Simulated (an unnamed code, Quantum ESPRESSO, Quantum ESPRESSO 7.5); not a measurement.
## 1T-SnCl2, 1 layer: simulated STM images

Aim: filled- and empty-state images of 1T-SnCl2, 1 layer in the Tersoff-Hamann picture.

Calculated with Quantum ESPRESSO 7.5; plane-wave DFT, PBEsol, GBRV ultrasoft pseudopotentials (geometry and cross-check by the unnamed code with PAW datasets; geometry under PBE).

Most raw output is cut from this account.

## 1. Set-up

The cell holds 3 atoms: 2 Cl and 1 Sn. Its edges and angles: a = 3.284 Å, b = 3.284 Å, c = 18.812 Å, α = 90.0°, β = 90.0°, γ = 120.0°. It derives from SnCl2. Vacuum lies along c.

This sheet is a model structure: its symmetry is held, and its stability is not tested here.

## 2. Geometry from the unnamed code

A relaxation in the unnamed code fixes the structure of this slab for the runs on it.

File input.yaml:

```yaml
crystal:
  lattice:
    - [3.284153, 0.0, 0.0]
    - [-1.6420765, 2.8441599279, 0.0]
    - [0.0, 0.0, 18.8119316783]
  atoms:
    - { symbol: Cl, position: [0.6666666667, 0.3333333333, 0.4252620165] }
    - { symbol: Sn, position: [0.0, 0.0, 0.5] }
    - { symbol: Cl, position: [0.3333333333, 0.6666666667, 0.5747379835] }
kpoints:
  mp_grid: { grid: [12, 12, 1] }
hamiltonian:
  xc: pbe
scf:
  occupations: { method: fermi_dirac, width: 0.05 }
  convergence: { dr2_threshold: 1.0e-08 }
relax:
  f_tol: 0.02
output:
  write_potential: true
  write_density: true
  volumetric_format: npy
```

Run with:

```bash
$ dft run input.yaml --threads 2 --pin off --max-ram 4096MiB --backend cpu --events-out ev --progress --plain --runs-dir out
```

Run time: 8.7 s. Hardware: 2 threads of Arm Neoverse V2, shared host; peak memory 0.42 GiB; 17 s of CPU time.

Step by step:

```csv
step,energy less that of the first step (eV),largest force component (eV/Å)
1,0.0000,7.5206
2,-2.4783,5.1075
3,-3.9639,2.5497
4,-4.5313,0.4681
5,-4.5561,0.0654
6,-4.5567,0.0015
```

Forces are held to the 12 operations that the run works with; a distortion that breaks them can't arise in this run.

The atoms that moved most (Å):

```csv
atom,dx,dy,dz,length
Cl1,0.000,0.000,-0.641,0.641
Cl3,0.000,0.000,0.641,0.641
```

Final coordinates:

```cif
data_structure
_symmetry_space_group_name_H-M 'P 1'
_symmetry_Int_Tables_number 1
_cell_length_a 3.2842
_cell_length_b 3.2842
_cell_length_c 18.8119
_cell_angle_alpha 90.000
_cell_angle_beta 90.000
_cell_angle_gamma 120.000
_cell_volume 175.72
loop_
_atom_site_label
_atom_site_type_symbol
_atom_site_fract_x
_atom_site_fract_y
_atom_site_fract_z
_atom_site_occupancy
Cl1 Cl 0.66667 0.33333 0.39121 1
Sn2 Sn 0.00000 0.00000 0.50000 1
Cl3 Cl 0.33333 0.66667 0.60879 1
```

The relaxation lowers the energy by 1519 meV an atom.

Numbers from this step:

* free energy: -8184.5425 eV
* Fermi energy: -1.252 eV
* gap by band count: 1.044 eV
* symmetry operations: 12

## 3. Self-consistent run

Both faces are alike, so no dipole correction is needed.

Level of this step: plane-wave DFT, PBEsol, GBRV ultrasoft pseudopotentials (Quantum ESPRESSO 7.5).

File scf.in:

```
&control
  prefix = 'scf'
  outdir = './out'
  pseudo_dir = './pseudo'
  calculation = 'scf'
  tprnfor = .true.
/
&system
  ibrav = 0
  nat = 3
  ntyp = 2
  ecutwfc = 40
  ecutrho = 200
  occupations = 'smearing'
  smearing = 'gaussian'
  degauss = 0.01
/
&electrons
  conv_thr = 1e-07
  mixing_beta = 0.4
  electron_maxstep = 120
  mixing_mode = 'local-TF'
/
ATOMIC_SPECIES
  Cl  35.4500  cl_pbesol_v1.4.uspp.F.UPF
  Sn  118.7100  sn_pbesol_v1.4.uspp.F.UPF
CELL_PARAMETERS angstrom
  3.28415299999141 0.00000000000000 0.00000000000000
  -1.64207649999571 2.84415992790744 0.00000000000000
  0.00000000000000 0.00000000000000 18.81193167830000
ATOMIC_POSITIONS crystal
  Cl  0.666666666667 0.333333333333 0.391205718822
  Sn  -0.000000000000 0.000000000000 0.500000000000
  Cl  0.333333333333 0.666666666667 0.608794281178
K_POINTS automatic
  12 12 1 0 0 0
```

Run with:

```bash
$ OMP_NUM_THREADS=1 mpirun -n 2 pw.x -nk 2 -in scf.in > scf.out
```

Hardware: 2 MPI ranks.

Read from the output:

- free energy: -3067.1290 eV
- Fermi energy: -1.319 eV

Routines nest. By routine:

```csv
routine,calls
PWSCF,1
electrons,1
c_bands,13
cegterg,130
h_psi,797
fftw,16052
vloc_psi,797
sum_band,13
newd,14
mix_rho,13
calbec,967
ffts,1221
add_vuspsi,797
s_psi,797
```

## 4. Electrostatic potential

The electrostatic potential (plot_num = 11) is written and averaged over planes.

File pot.in:

```
&inputpp
  prefix = 'scf'
  outdir = './out'
  filplot = 'pot.dat'
  plot_num = 11
/
```

Run with:

```bash
$ OMP_NUM_THREADS=1 mpirun -n 2 pp.x -in pot.in > pot.out
```

Numbers from this step:

- slope of the potential above: 2.35e-5 eV/Å
- upper vacuum line continued to the top atoms, over the Fermi level: 6.383 eV
- slope of the potential below: -2.79e-5 eV/Å
- lower vacuum line continued to the bottom atoms, over the Fermi level: 6.383 eV
- vacuum level at the upper face over a Fermi level inside the gap: 6.383 eV
- vacuum level at the lower face over a Fermi level inside the gap: 6.383 eV

Electrostatic potential energy of an electron; zero at the Fermi level, which the smearing puts inside the gap. The potential energy, planar mean by z:

z (Å), potential energy, planar mean (eV) and a bar from the least value:
```
      0.0        6.4 ##############################
      0.5        6.4 ##############################
      1.0        6.4 ##############################
      1.5        6.4 ##############################
      2.0        6.4 ##############################
      2.5        6.4 ##############################
      3.0        6.4 ##############################
      3.5        6.4 ##############################
      4.0        6.4 ##############################
      4.5        6.4 ##############################
      5.0        6.4 ##############################
      5.5        6.3 ##############################
      6.0        5.9 #############################
      6.5        3.8 ###########################
      7.0       -6.2 ##############
      7.5      -12.0 ######
      8.0       -1.1 ####################
      8.5       -2.1 ###################
      9.0      -12.5 ######
      9.5      -16.9 
     10.0       -8.4 ###########
     10.5       -0.2 #####################
     11.0       -4.7 ################
     11.5      -13.0 #####
     12.0       -1.0 #####################
     12.5        5.0 ############################
     13.0        6.1 ##############################
     13.5        6.3 ##############################
     14.0        6.4 ##############################
     14.5        6.4 ##############################
     15.0        6.4 ##############################
     15.5        6.4 ##############################
     16.0        6.4 ##############################
     16.5        6.4 ##############################
     17.0        6.4 ##############################
     17.5        6.4 ##############################
     18.0        6.4 ##############################
     18.5        6.4 ##############################
```

The vacuum is flat to 0.1 meV/Å, so its level is well defined. Inside the slab the curve depends on the local part of the pseudopotentials; only the vacuum level has a meaning of its own.

## 5. Denser mesh at fixed density

An energy window needs more k-points and empty bands than the ground state, and tightly converged tails in the vacuum.

nscf.in is the input of step 3 with these lines changed:

```diff
@@ -1,7 +1,6 @@
 &control
-  prefix = 'scf'
+  prefix = 'nscf'
   outdir = './out'
   pseudo_dir = './pseudo'
-  calculation = 'scf'
-  tprnfor = .true.
+  calculation = 'nscf'
 /
@@ -16,5 +15,6 @@
   degauss = 0.01
+  nbnd = 21
 /
 &electrons
-  conv_thr = 1e-07
+  conv_thr = 1e-09
   mixing_beta = 0.4
@@ -22,2 +22,3 @@
   mixing_mode = 'local-TF'
+  diago_full_acc = .true.
 /
@@ -35,2 +36,2 @@
 K_POINTS automatic
-  12 12 1 0 0 0
+  24 24 1 0 0 0
```

Run with:

```bash
$ cp -r out/scf.save out/nscf.save
$ cp out/scf.xml out/nscf.xml
$ OMP_NUM_THREADS=1 mpirun -n 2 pw.x -nk 1 -in nscf.in > nscf.out
```

This step gave:

```
Fermi energy : -1.316 eV
```

Routines nest. By routine:

```csv
routine,calls
PWSCF,1
electrons,1
c_bands,1
cegterg,254
h_psi,4831
vloc_psi,4831
fftw,102522
h_psi:calbec,4831
calbec,4831
add_vuspsi,4831
s_psi,4831
cdiaghg,4577
g_psi,4516
init_run,1
```

## 6. Image for the window -1 to 0 eV

plot_num = 10 sums |ψ|² between emin and emax. In the Tersoff-Hamann picture the current is taken as proportional to this sum, best at low bias; filled states show at negative sample bias.

File ildos0.in:

```
&inputpp
  prefix = 'nscf'
  outdir = './out'
  filplot = 'ildos0.dat'
  plot_num = 10
  emin = -2.3159
  emax = -1.3159
/
```

Run with:

```bash
$ OMP_NUM_THREADS=1 mpirun -n 2 pp.x -in ildos0.in > ildos0.out
```

Hardware: 2 MPI ranks.

Numbers from this step:

| Item | Value |
| --- | --- |
| corrugation, -1 to 0 eV, current set at 2.5 Å | 0.6152 Å |
| corrugation, -1 to 0 eV, current set at 3.5 Å | 0.2459 Å |
| decay constant κ of the states from -1 to 0 eV (the density falls as exp(−2κz)) | 1.427 Å⁻¹ |

Window -1 to 0 eV. Planar mean of the window's density against height over the top atom:

```csv
height over the top atom (Å),planar mean of the window's density (e/Å³)
1.50,0.00356
1.70,0.00197
1.90,0.00109
2.10,6.0e-4
2.30,3.4e-4
2.50,1.9e-4
2.70,1.1e-4
2.90,6.0e-5
3.10,3.4e-5
3.30,1.9e-5
3.50,1.1e-5
3.70,6.2e-6
3.90,3.5e-6
4.10,2.0e-6
4.30,1.1e-6
4.50,6.3e-7
4.70,3.6e-7
4.90,2.1e-7
```

Density over a1 and a2. Window -1 to 0 eV about the Fermi level; constant height, 2.5 Å over the top atom.

Values in units of 1e-4 e/Å³, 12 rows by 16 columns, each cell a mean:
```
1.0 1.1 1.3 1.6 2.0 2.3 2.6 2.7 2.7 2.5 2.2 1.8 1.5 1.2 1.0 0.9
1.2 1.4 1.8 2.3 2.7 3.1 3.3 3.4 3.2 2.8 2.4 1.9 1.5 1.2 1.0 1.0
1.5 1.9 2.4 3.0 3.5 3.8 3.9 3.8 3.4 2.9 2.4 1.9 1.5 1.2 1.1 1.2
1.8 2.4 2.9 3.5 4.0 4.2 4.1 3.8 3.3 2.7 2.1 1.7 1.3 1.2 1.2 1.4
2.2 2.7 3.3 3.8 4.1 4.1 3.9 3.4 2.9 2.3 1.8 1.4 1.2 1.2 1.4 1.7
2.3 2.8 3.2 3.6 3.7 3.6 3.2 2.8 2.3 1.8 1.4 1.2 1.1 1.2 1.5 1.8
2.2 2.6 2.9 3.1 3.0 2.8 2.5 2.1 1.7 1.4 1.2 1.1 1.1 1.2 1.5 1.8
2.0 2.2 2.3 2.4 2.3 2.1 1.8 1.5 1.3 1.1 1.0 1.0 1.1 1.2 1.4 1.7
1.6 1.7 1.7 1.7 1.6 1.5 1.3 1.2 1.1 1.1 1.0 1.0 1.1 1.2 1.3 1.5
1.3 1.3 1.3 1.3 1.2 1.2 1.2 1.2 1.2 1.2 1.2 1.2 1.2 1.2 1.2 1.2
1.0 1.0 1.0 1.1 1.2 1.3 1.4 1.5 1.5 1.5 1.5 1.4 1.3 1.2 1.1 1.0
0.9 0.9 1.0 1.2 1.4 1.6 1.8 2.0 2.0 2.0 1.8 1.6 1.4 1.2 1.0 0.9
```
Columns: a1 from 0 to 0.963; rows upwards: a2 from 0 to 0.963.

Tip height over the top atom over a1 and a2. Window -1 to 0 eV about the Fermi level; constant current, set by the mean density at 2.5 Å.

Values in Å, 12 rows by 16 columns, each cell a mean:
```
2.18 2.25 2.35 2.44 2.51 2.56 2.60 2.61 2.61 2.59 2.54 2.49 2.41 2.31 2.22 2.16
2.29 2.38 2.47 2.56 2.61 2.65 2.67 2.68 2.66 2.63 2.57 2.50 2.41 2.31 2.23 2.22
2.40 2.49 2.57 2.64 2.68 2.71 2.72 2.71 2.68 2.64 2.57 2.49 2.40 2.30 2.27 2.30
2.49 2.57 2.64 2.69 2.72 2.74 2.73 2.71 2.68 2.62 2.54 2.45 2.36 2.30 2.31 2.39
2.54 2.61 2.67 2.71 2.73 2.73 2.72 2.68 2.63 2.56 2.48 2.39 2.31 2.30 2.36 2.45
2.57 2.62 2.67 2.70 2.70 2.69 2.67 2.62 2.56 2.48 2.39 2.31 2.27 2.31 2.39 2.48
2.56 2.60 2.63 2.65 2.65 2.63 2.59 2.53 2.46 2.37 2.29 2.24 2.25 2.32 2.40 2.48
2.51 2.55 2.57 2.57 2.56 2.53 2.48 2.41 2.34 2.27 2.21 2.20 2.24 2.32 2.39 2.46
2.43 2.45 2.46 2.45 2.43 2.40 2.35 2.31 2.26 2.23 2.21 2.23 2.26 2.31 2.35 2.40
2.33 2.33 2.33 2.33 2.32 2.31 2.30 2.30 2.30 2.30 2.30 2.29 2.29 2.30 2.31 2.32
2.21 2.21 2.23 2.26 2.29 2.33 2.37 2.39 2.41 2.41 2.40 2.37 2.34 2.30 2.26 2.23
2.14 2.17 2.23 2.31 2.38 2.44 2.49 2.51 2.52 2.51 2.48 2.44 2.38 2.30 2.23 2.16
```
Columns: a1 from 0 to 0.963; rows upwards: a2 from 0 to 0.963.

Density over a1 and a2. Window -1 to 0 eV about the Fermi level; constant height, 3.5 Å over the top atom.

Ten even steps from '0' (0.79 × 1e-5 e/Å³) to '9' (1.64 × 1e-5 e/Å³):
```
000011233445555544332110000
000122344556666554432210000
001123445667776654432110000
012234556777777655432210000
112345667888887665432111001
223456778899887765432211011
234456789999987654432111111
234567899999987654322111112
345678899999887654322111122
345678999999876543221111122
456778999998776543221111223
456778899887765432211111223
456778888877654332111111233
456677777766543321111111233
455666766655433211111111233
445556655544332111010111233
344455544433221111001111223
334444443322211100000111222
233333332222111110011111222
222222222211111101011111122
212121211111111111111111111
111111111111111111111111111
000001111111111111111111111
000000011112222222221111000
000000111222233332222111000
000001112223333333222111000
000001222334444443322210000
```
Columns: a1 from 0 to 0.963; rows upwards: a2 from 0 to 0.963.

Tip height over the top atom over a1 and a2. Window -1 to 0 eV about the Fermi level; constant current, set by the mean density at 3.5 Å.

Ten even steps from '_' (3.38 Å) to '@' (3.63 Å):
```
______..::::--==++++**************++++==--::::..______
____..::----==++******########******++==----::..______
__..::::====++****####%%%%%%####****++====::::..______
..::--====++**####%%%%%%%%%%%%####**++====--::..______
::::--==++**##%%%%@@%%@@%%@@%%%%##**++==--::::........
----==++**##%%%%@@@@@@@@@@@@%%%%##**++==----::......::
--==++**##%%%%@@@@@@@@@@@@@@%%%%##**++==--::::....::::
==++****##%%@@@@@@@@@@@@@@@@%%##****++==--::::..::::--
==++**##%%@@@@@@@@@@@@@@@@@@%%##**++==----::::::::----
++****##%%%%@@@@@@@@@@@@%%%%##****++==--::::::::::--==
++**##%%%%@@@@@@@@@@@@@@%%%%##**++==----::::::::----==
++**##%%%%%%@@@@@@@@%%%%%%##**++==----::::::::::----==
****##%%%%@@@@@@@@@@%%%%##****++==--::::....::::--==++
****####%%%%%%%%%%%%####****++==--::::......::::--==++
++****####%%%%%%####****++++==--::::........::::--==++
++******########******++====--::::..........::::--====
++++**************++++==----::::............::::----==
==++++++++++++++++====----::::..............::::----==
==================------::::................::::------
------====----------::::::..................::::::----
--::--::--::--::::::::::::................::::::::::::
::::::::::::::::::::::::::::::::::::::::::::::::::::::
..................::::::::::::::::::::::::::::........
__________......::::::------------------::::::......__
__________....::::--------========--------::::....____
__________..::::----======++++++======----::::..______
________..::----====++++++****++++++====----::..______
```
Columns: a1 from 0 to 0.963; rows upwards: a2 from 0 to 0.963.

Density of the states in the window in the ca plane at fractional y = 0.000, with atoms of Sn within 0.2 Å of it.

Values in units of 1e-2 Å⁻³, 5 rows by 16 columns, each cell a mean:
```
0.0 0.0 0.0 0.0 0.0 0.2 0.4 2.3 3.6 0.4 0.3 0.0 0.0 0.0 0.0 0.0
0.0 0.0 0.0 0.0 0.1 1.0 1.8 1.6 2.1 1.5 1.3 0.1 0.0 0.0 0.0 0.0
0.0 0.0 0.0 0.0 0.1 1.5 2.9 0.8 1.0 2.5 2.0 0.2 0.0 0.0 0.0 0.0
0.0 0.0 0.0 0.0 0.1 0.6 1.1 2.0 2.6 0.9 0.9 0.1 0.0 0.0 0.0 0.0
0.0 0.0 0.0 0.0 0.0 0.2 0.2 2.7 6.0 0.4 0.2 0.0 0.0 0.0 0.0 0.0
```
Columns run along c (18.8 Å), rows up along a (3.3 Å). Atoms in or near the plane, at fractional coordinates: Sn at (0.50, 0.00).

Shared out to the nearest atoms, the density of the states in the window (by size) has 78 % on Cl; its largest share on one atom is 39 % (Cl3), and it takes 3 of the 3 atoms to pass 80 %.

(Continued in part 2 of 3.)

[Logs are printed without paths, hosts, clocks, repeated set-up lines and the standing remarks that a program may print on its own settings, such as how far it seeks lower states.]

[Hosts, paths, dates, database ids (printed as entryN), source tags and the programs' standing remarks are cut or masked in the printed files.]

[Maps of the electrostatic potential energy from the unnamed code leave out the sawtooth potential of an applied field or a dipole correction, so their vacuum need not be flat; planar profiles and work functions include it.]
